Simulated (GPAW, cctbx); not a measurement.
# What do these deviations say about the bonding?

BaNaTiH6, F-43m (no. 216), a = 8.0511 Å, b = 8.0511 Å, c = 8.0511 Å, α = 90.00°, β = 90.00°, γ = 90.00°.

```
atom  mult.    x    y       z
 Ba1      4  1/4  1/4     3/4
 Ti1      4    0    0       0
 Na1      4  1/4  3/4     3/4
  H1     24  1/2    0  0.7308
```

The cell comes from substitution in a known structure type and wasn't matched to any measured phase.

Absolute values of the static structure factors of the conventional cell from DFT (PBE, GPAW) against free spherical atoms, in electrons:

```
hkl  d (Å)  free atoms  crystal
111  4.648      182.09   183.13
020  4.026      156.00   154.33
022  2.846      282.49   280.58
131  2.428      157.10   156.83
222  2.324      154.00   158.79
040  2.013      262.34   265.56
133  1.847      142.75   142.06
042  1.800      131.13   130.37
242  1.643      231.14   230.07
333  1.549      132.93   132.25
```

**Question.** Which way does charge move, and which reflections show it best?

Project each element's phase sum on the total phase. At low angle |F| should rise if density moves to atoms that scatter in phase and fall if it moves to atoms that scatter against it.

| hkl | Ba in phase | Ti in phase | Na in phase | H in phase | change (e) | (%) |
| --- | --- | --- | --- | --- | --- | --- |
| 111 | +3.6 | +1.7 | -3.6 | +1.3 | +1.04 | +0.6 |
| 020 | +4.0 | -4.0 | +4.0 | -8.2 | -1.67 | -1.1 |
| 022 | +4.0 | +4.0 | +4.0 | -7.5 | -1.91 | -0.7 |
| 131 | +3.7 | +1.6 | -3.7 | -0.4 | -0.27 | -0.2 |
| 222 | +4.0 | -4.0 | +4.0 | +23.3 | +4.79 | +3.1 |
| 040 | +4.0 | +4.0 | +4.0 | +23.1 | +3.21 | +1.2 |
| 133 | +3.7 | +1.5 | -3.7 | -1.8 | -0.69 | -0.5 |
| 042 | +4.0 | -4.0 | +4.0 | -7.3 | -0.77 | -0.6 |

Low-angle reflections that set elements apart and change by more than 0.05 e: 111, 020, 022, 131, 222, 133 and 042. The real-space density gives Voronoi charges Ba +0.10, Ti +0.30, Na +0.34, H -0.12 e. The signs that these charges predict hold for 111, 020, 022, 222 and 042 and fail for 131 and 133, so the simple rule can't give the direction here. The reflections see the density near the nuclei and the atoms' change of size and shape; Voronoi cells count what crosses the midplanes.

Run times and hardware (BaNaTiH6), on shared hosts:

| program | run | level | atoms | k-mesh | cutoff | hardware | wall time |
| --- | --- | --- | --- | --- | --- | --- | --- |
| GPAW | relaxation | PBE | 9 | 4×4×4 | 670 eV | 4 MPI ranks of Arm Neoverse V2 | 64 s |
| GPAW | SCF and density | PBE | 9 | 5×5×5 | 550 eV | 4 MPI ranks of Arm Neoverse V2 | 8.7 s |
| cctbx | structure factors | – | – | – | – | 1 thread of Arm Neoverse V2 | 0.31 s |

Each time is that of one step. Some steps read the files of earlier runs, which need not all be listed here.

[Outputs are excerpts: Python notices, other lines and further rows are left out; steps that failed or that the build refused (PBEsol, TPSS) are not shown.]

[Logs are printed without paths, hosts, clocks, repeated set-up lines and the standing remarks that a program may print on its own settings, such as how far it seeks lower states.]
